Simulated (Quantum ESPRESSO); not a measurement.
# Work-function anisotropy of Ta, part 2 of 6

Aim: the work function of the low-index faces of Ta, their order, and how far the functional matters.

Quantum ESPRESSO 7.5; plane-wave DFT, PBE, PseudoDojo norm-conserving pseudopotentials.

So far. Step 2 (Relaxation with pw.x of (110), PBE): The relaxation lowers the energy by 6 meV an atom. On the free atoms the largest force ends at 0.013 eV/Å.

### Step 3. SCF with pw.x of (110), PBE

Both faces of the slab are alike, so a plain periodic cell serves and symmetry is kept.

Level of this step: plane-wave DFT, PBE, PseudoDojo norm-conserving pseudopotentials (Quantum ESPRESSO 7.5).

The input, 110.pbe.in:

```
&control
  prefix = '110.pbe'
  outdir = './out'
  pseudo_dir = './pseudo'
  calculation = 'scf'
  tprnfor = .true.
/
&system
  ibrav = 0
  nat = 7
  ntyp = 1
  ecutwfc = 50
  ecutrho = 200
  occupations = 'smearing'
  smearing = 'mv'
  degauss = 0.02
/
&electrons
  conv_thr = 1e-07
  mixing_beta = 0.4
  electron_maxstep = 120
  mixing_mode = 'local-TF'
/
ATOMIC_SPECIES
  Ta  180.9479  Ta.dojo-sr-pbe-0.4.1-standard.upf
CELL_PARAMETERS angstrom
  2.34052344572747 -1.65500000000000 0.00000000000000
  2.34052344572747 1.65500000000000 0.00000000000000
  0.00000000000000 0.00000000000000 30.04314067436484
ATOMIC_POSITIONS crystal
  Ta  0.000000000000 0.000000000000 0.268669664800
  Ta  0.500000000000 0.500000000000 0.343568488800
  Ta  0.000000000000 0.000000000000 0.422094581600
  Ta  0.500000000000 0.500000000000 0.500000000000
  Ta  0.000000000000 0.000000000000 0.577905418400
  Ta  0.500000000000 0.500000000000 0.656431511200
  Ta  0.000000000000 0.000000000000 0.731330335200
K_POINTS automatic
  12 12 1 0 0 0
```

Launch:

```sh
OMP_NUM_THREADS=1 mpirun -n 4 pw.x -nk 4 -in 110.pbe.in > 110.pbe.out
```

The program printed:

```text
[banner, memory and clock lines left out]
Program PWSCF v.7.5 starts
[citation notice left out]

[...]
Message from routine setup:
[...]
bravais-lattice index     =            0
     lattice parameter (alat)  =       5.4170  a.u.
     unit-cell volume          =    1570.6627 (a.u.)^3
     number of atoms/cell      =            7
     number of atomic types    =            1
     number of electrons       =        91.00
     number of Kohn-Sham states=           55
     kinetic-energy cutoff     =      50.0000  Ry
     charge density cutoff     =     200.0000  Ry
     scf convergence threshold =      1.0E-07
     mixing beta               =       0.4000
     number of iterations used =            8  local-TF  mixing
     Exchange-correlation= PBE
                           (   1   4   3   4   0   0   0)

[...]
PseudoPot. # 1 for Ta read from file:
     ./pseudo/Ta.dojo-sr-pbe-0.4.1-standard.upf
     Pseudo is Norm-conserving + core correction, Zval = 13.0
     Generated using ONCVPSP code by D. R. Hamann
     Using radial grid of 1450 points,  8 beta functions with:
                l(1) =   0
                l(2) =   0
                l(3) =   1
                l(4) =   1
                l(5) =   2
                l(6) =   2
                l(7) =   3
                l(8) =   3

     atomic species   valence    mass     pseudopotential
     Ta               13.00   180.94790     Ta( 1.00)

      8 Sym. Ops., with inversion, found

[...]
number of k points=    43  Marzari-Vanderbilt smearing, width (Ry)=  0.0200
[...]
Dense  grid:    74939 G-vectors     FFT dimensions: (  25,  25, 256)

     Initial potential from superposition of free atoms

     starting charge      90.9936, renormalised to      91.0000

     negative rho (up, down):  2.193E-05 0.000E+00
     Starting wfcs are   70 randomized atomic wfcs

     per-process dynamical memory:   163.6 Mb

     Self-consistent Calculation

     iteration #  1     ecut=    50.00 Ry     beta= 0.40
     Davidson diagonalization with overlap
     ethr =  1.00E-02,  avg # of iterations =  3.1

     total energy              =    -911.29908887 Ry
     estimated scf accuracy    <       9.02978153 Ry

     iteration #  2     ecut=    50.00 Ry     beta= 0.40
[...]
total energy              =    -911.24322785 Ry
     estimated scf accuracy    <       1.96387274 Ry

     iteration #  3     ecut=    50.00 Ry     beta= 0.40
[...]
total energy              =    -911.25303426 Ry
     estimated scf accuracy    <       0.31589136 Ry

     iteration #  4     ecut=    50.00 Ry     beta= 0.40
[...]
total energy              =    -911.30564673 Ry
     estimated scf accuracy    <       2.59951767 Ry

     iteration #  5     ecut=    50.00 Ry     beta= 0.40
[...]
total energy              =    -911.29415237 Ry
     estimated scf accuracy    <       2.17916188 Ry

     iteration #  6     ecut=    50.00 Ry     beta= 0.40
[...]
total energy              =    -911.27020645 Ry
     estimated scf accuracy    <       0.96122068 Ry

[...]
iteration # 22     ecut=    50.00 Ry     beta= 0.40
[...]
total energy              =    -911.27724359 Ry
     estimated scf accuracy    <       0.00000747 Ry

     iteration # 23     ecut=    50.00 Ry     beta= 0.40
[...]
total energy              =    -911.27724354 Ry
     estimated scf accuracy    <       0.00000258 Ry

     iteration # 24     ecut=    50.00 Ry     beta= 0.40
[...]
total energy              =    -911.27724343 Ry
     estimated scf accuracy    <       0.00000087 Ry

     iteration # 25     ecut=    50.00 Ry     beta= 0.40
[...]
End of self-consistent calculation

          k = 0.0000 0.0000 0.0000 (  9233 PWs)   bands (ev):

   -59.5682 -59.5682 -59.1945 -59.1873 -59.1523 -59.1296 -59.0857 -26.3905
   -26.3762 -26.1134 -25.8664 -25.7158 -25.7156 -25.5914 -25.4928 -25.4928
   -25.4485 -25.3785 -25.3719 -25.2839 -25.2107 -25.1858 -25.1784 -25.1784
   -25.1366 -25.1184 -25.1181 -25.0970   0.2426   0.6945   1.4396   2.3428
     3.0710   3.4420   3.5963   6.4471   6.5422   6.8672   7.3489   7.4986
     7.5752   7.8534   8.1540   8.1741   8.2708   8.5236   8.5868   8.6068
     8.8195   8.9625   9.2029   9.3799  10.0104  11.1559  11.2476

          k = 0.0510 0.0722 0.0000 (  9292 PWs)   bands (ev):

   -59.5642 -59.5642 -59.1896 -59.1829 -59.1486 -59.1267 -59.0834 -26.3738
   -26.3626 -26.1048 -25.8872 -25.7611 -25.7351 -25.5983 -25.5240 -25.5226
   -25.4711 -25.3996 -25.3893 -25.2884 -25.2610 -25.2079 -25.2035 -25.1735
   -25.1719 -25.1456 -25.1424 -25.1189   0.4688   0.9126   1.6486   2.5498
     3.2906   3.6705   3.8236   6.4890   6.5749   6.8833   7.3494   7.3909
     7.4976   7.8422   7.9455   8.0331   8.2329   8.3995   8.4440   8.6317
     8.8078   8.8669   9.0548   9.4009  10.2111  10.9696  11.0824

[...]
the Fermi energy is     7.9711 ev

!    total energy              =    -911.27724343 Ry
     estimated scf accuracy    <       0.00000007 Ry
     smearing contrib. (-TS)   =       0.00192390 Ry
     internal energy E=F+TS    =    -911.27916733 Ry

     The total energy is F=E-TS. E is the sum of the following terms:
     one-electron contribution =   -7682.30020003 Ry
     hartree contribution      =    3849.78538112 Ry
     xc contribution           =    -207.03741552 Ry
     ewald contribution        =    3128.27306710 Ry

     convergence has been achieved in  25 iterations

     Forces acting on atoms (cartesian axes, Ry/au):

     atom    1 type  1   force =     0.00000000    0.00000000    0.00031882
     atom    2 type  1   force =     0.00000000    0.00000000    0.00050565
     atom    3 type  1   force =     0.00000000    0.00000000   -0.00260755
     atom    4 type  1   force =     0.00000000    0.00000000    0.00000000
     atom    5 type  1   force =     0.00000000    0.00000000    0.00260755
     atom    6 type  1   force =     0.00000000    0.00000000   -0.00050565
     atom    7 type  1   force =     0.00000000    0.00000000   -0.00031882

     Total force =     0.003783     Total SCF correction =     0.001868
     SCF correction compared to forces is large: reduce conv_thr to get better values

[...]
```

It took 3.2 min on 4 MPI ranks of Intel Xeon 6975P-C (Granite Rapids), shared host; peak memory 0.97 GiB.

This step gave:

- free energy: -12398.5585 eV
- Fermi energy: 7.971 eV

### Step 4. Electrostatic potential of (110)

The vacuum level is read from the electrostatic potential (plot_num = 11), averaged over planes.

The input, 110.pbe.pot.in:

```
&inputpp
  prefix = '110.pbe'
  outdir = './out'
  filplot = '110.pbe.pot.dat'
  plot_num = 11
/
```

Launch:

```sh
OMP_NUM_THREADS=1 mpirun -n 4 pp.x -in 110.pbe.pot.in > 110.pbe.pot.out
```

The program printed:

```text
[banner, memory and clock lines left out]
Program POST-PROC v.7.5 starts

          URL

     ./out/110.pbe.save/

     IMPORTANT: XC functional enforced from input :
     Exchange-correlation= PBE
                           (   1   4   3   4   0   0   0)
     Any further DFT definition will be discarded
     Please, verify this is what you really want

     Calling punch_plot, plot_num =  11
     Writing data to file  110.pbe.pot.dat
     Message from routine chdens:
     namelist plot not found or invalid, exiting
```

Elapsed: 1 s, on 4 MPI ranks; peak memory 0.09 GiB.

Numbers from this step:

* work function of the upper face: 4.754 eV
* slope of the potential above: 8.67e-4 eV/Å
* upper vacuum line continued to the top atoms, over the Fermi level: 4.749 eV
* work function of the lower face: 4.754 eV
* slope of the potential below: -5.70e-4 eV/Å
* lower vacuum line continued to the bottom atoms, over the Fermi level: 4.751 eV

The potential energy, planar mean oscillates, so the rows of the table below give means over windows of 2.35 Å about each position, cut where the curve ends. Its maxima inside the range that stand out by 2 % of the span (Å: eV): 9.2: -2.13, 11.5: -1.15, 13.8: -1.31, 16.2: -1.31, 18.5: -1.15, 20.9: -2.13. Its minima: 8.1: -30.1, 10.3: -29.9, 12.7: -29.8, 15.0: -29.8, 17.4: -29.8, 19.7: -29.9, 21.9: -30.1.

Electrostatic potential energy of an electron; zero at the Fermi level. Potential energy, planar mean against z; means over each step:

```
z (Å)  potential energy, planar mean (eV)
 1.18                                4.75
 3.53                                4.75
 5.88                                3.57
 8.23                               -13.8
10.58                               -13.5
12.93                               -13.4
15.28                               -13.4
17.63                               -13.4
19.98                               -13.7
22.33                               -13.0
24.68                                4.37
27.03                                4.75
29.38                                4.75
```

### Step 5. SCF with pw.x of (110), LDA

The same atoms under a second functional.

Level of this step: plane-wave DFT, LDA, PseudoDojo norm-conserving pseudopotentials (Quantum ESPRESSO 7.5).

110.lda.in, as its differences from the input of step 3:

```diff
@@ -1,3 +1,3 @@
 &control
-  prefix = '110.pbe'
+  prefix = '110.lda'
   outdir = './out'
@@ -24,3 +24,3 @@
 ATOMIC_SPECIES
-  Ta  180.9479  Ta.dojo-sr-pbe-0.4.1-standard.upf
+  Ta  180.9479  Ta.dojo-sr-lda-0.4.1-standard.upf
 CELL_PARAMETERS angstrom
```

Launch:

```sh
OMP_NUM_THREADS=1 mpirun -n 4 pw.x -nk 4 -in 110.lda.in > 110.lda.out
```

The program printed:

```text
[banner, memory and clock lines left out]
Program PWSCF v.7.5 starts
[...]
Message from routine setup:
[...]
number of electrons       =        91.00
     number of Kohn-Sham states=           55
     kinetic-energy cutoff     =      50.0000  Ry
     charge density cutoff     =     200.0000  Ry
[...]
number of k points=    43  Marzari-Vanderbilt smearing, width (Ry)=  0.0200
[...]
Dense  grid:    74939 G-vectors     FFT dimensions: (  25,  25, 256)
[...]
negative rho (up, down):  2.686E-05 0.000E+00
     Starting wfcs are   70 randomized atomic wfcs
[...]
estimated scf accuracy    <       8.65778275 Ry
[...]
estimated scf accuracy    <       1.81890100 Ry
[...]
estimated scf accuracy    <       0.27620298 Ry
[...]
estimated scf accuracy    <       2.01725813 Ry
[...]
estimated scf accuracy    <       1.94892197 Ry
[...]
estimated scf accuracy    <       1.88079340 Ry
[...]
estimated scf accuracy    <       1.71975971 Ry
[...]
estimated scf accuracy    <       0.45004899 Ry
[...]
estimated scf accuracy    <       0.70592113 Ry
[...]
estimated scf accuracy    <       0.43086446 Ry
[...]
estimated scf accuracy    <       0.27192080 Ry
[...]
estimated scf accuracy    <       0.02210220 Ry
[...]
negative rho (up, down):  1.016E-03 0.000E+00
[...]
estimated scf accuracy    <       0.07541026 Ry
[...]
negative rho (up, down):  3.772E-04 0.000E+00
[...]
estimated scf accuracy    <       0.00108292 Ry
[...]
negative rho (up, down):  2.713E-03 0.000E+00
[...]
estimated scf accuracy    <       0.00242621 Ry
[...]
negative rho (up, down):  1.055E-03 0.000E+00
[...]
estimated scf accuracy    <       0.00399361 Ry
[...]
negative rho (up, down):  1.236E-04 0.000E+00
[...]
estimated scf accuracy    <       0.00071444 Ry
[...]
negative rho (up, down):  1.165E-05 0.000E+00
[...]
estimated scf accuracy    <       0.00004629 Ry
[...]
negative rho (up, down):  3.028E-04 0.000E+00
[...]
estimated scf accuracy    <       0.00008429 Ry
[...]
negative rho (up, down):  1.374E-04 0.000E+00
[...]
estimated scf accuracy    <       0.00004187 Ry
[...]
negative rho (up, down):  1.677E-04 0.000E+00
[...]
estimated scf accuracy    <       0.00001323 Ry
[...]
negative rho (up, down):  8.470E-06 0.000E+00
[...]
estimated scf accuracy    <       0.00000496 Ry
[...]
negative rho (up, down):  2.060E-06 0.000E+00
[...]
estimated scf accuracy    <       0.00000011 Ry
[...]
the Fermi energy is     7.6713 ev
!    total energy              =    -912.07861355 Ry
     estimated scf accuracy    <       0.00000001 Ry
     smearing contrib. (-TS)   =       0.00201418 Ry
     internal energy E=F+TS    =    -912.08062773 Ry
[...]
one-electron contribution =   -7685.44697273 Ry
     hartree contribution      =    3850.48777976 Ry
     xc contribution           =    -205.39450187 Ry
     ewald contribution        =    3128.27306710 Ry
     convergence has been achieved in  24 iterations
[...]
Total force =     0.039469     Total SCF correction =     0.000551
[...]
```

Run time: 3.2 min. Hardware: 4 MPI ranks; peak memory 0.94 GiB; 13 min of CPU time.

This step gave:

```
free energy  : -12409.4617 eV
Fermi energy : 7.671 eV
```

### Step 6. Electrostatic potential of (110)

The input, 110.lda.pot.in:

```
&inputpp
  prefix = '110.lda'
  outdir = './out'
  filplot = '110.lda.pot.dat'
  plot_num = 11
/
```

Launch:

```sh
OMP_NUM_THREADS=1 mpirun -n 4 pp.x -in 110.lda.pot.in > 110.lda.pot.out
```

It took 1 s on 4 MPI ranks; peak memory 0.1 GiB.

Read from the output:

* work function of the upper face: 4.982 eV
* slope of the potential above: 7.48e-4 eV/Å
* upper vacuum line continued to the top atoms, over the Fermi level: 4.978 eV
* work function of the lower face: 4.982 eV
* slope of the potential below: -4.89e-4 eV/Å
* lower vacuum line continued to the bottom atoms, over the Fermi level: 4.979 eV

On (110) the work function under LDA lies +0.23 eV from PBE's.

(Continued in part 3 of 6.)

[Logs are printed without paths, hosts, clocks, repeated set-up lines and the standing remarks that a program may print on its own settings, such as how far it seeks lower states.]

[Hosts, paths, dates, database ids (printed as entryN), source tags and the programs' standing remarks are cut or masked in the printed files.]

[Maps of the electrostatic potential energy from the unnamed code leave out the sawtooth potential of an applied field or a dipole correction, so their vacuum need not be flat; planar profiles and work functions include it.]
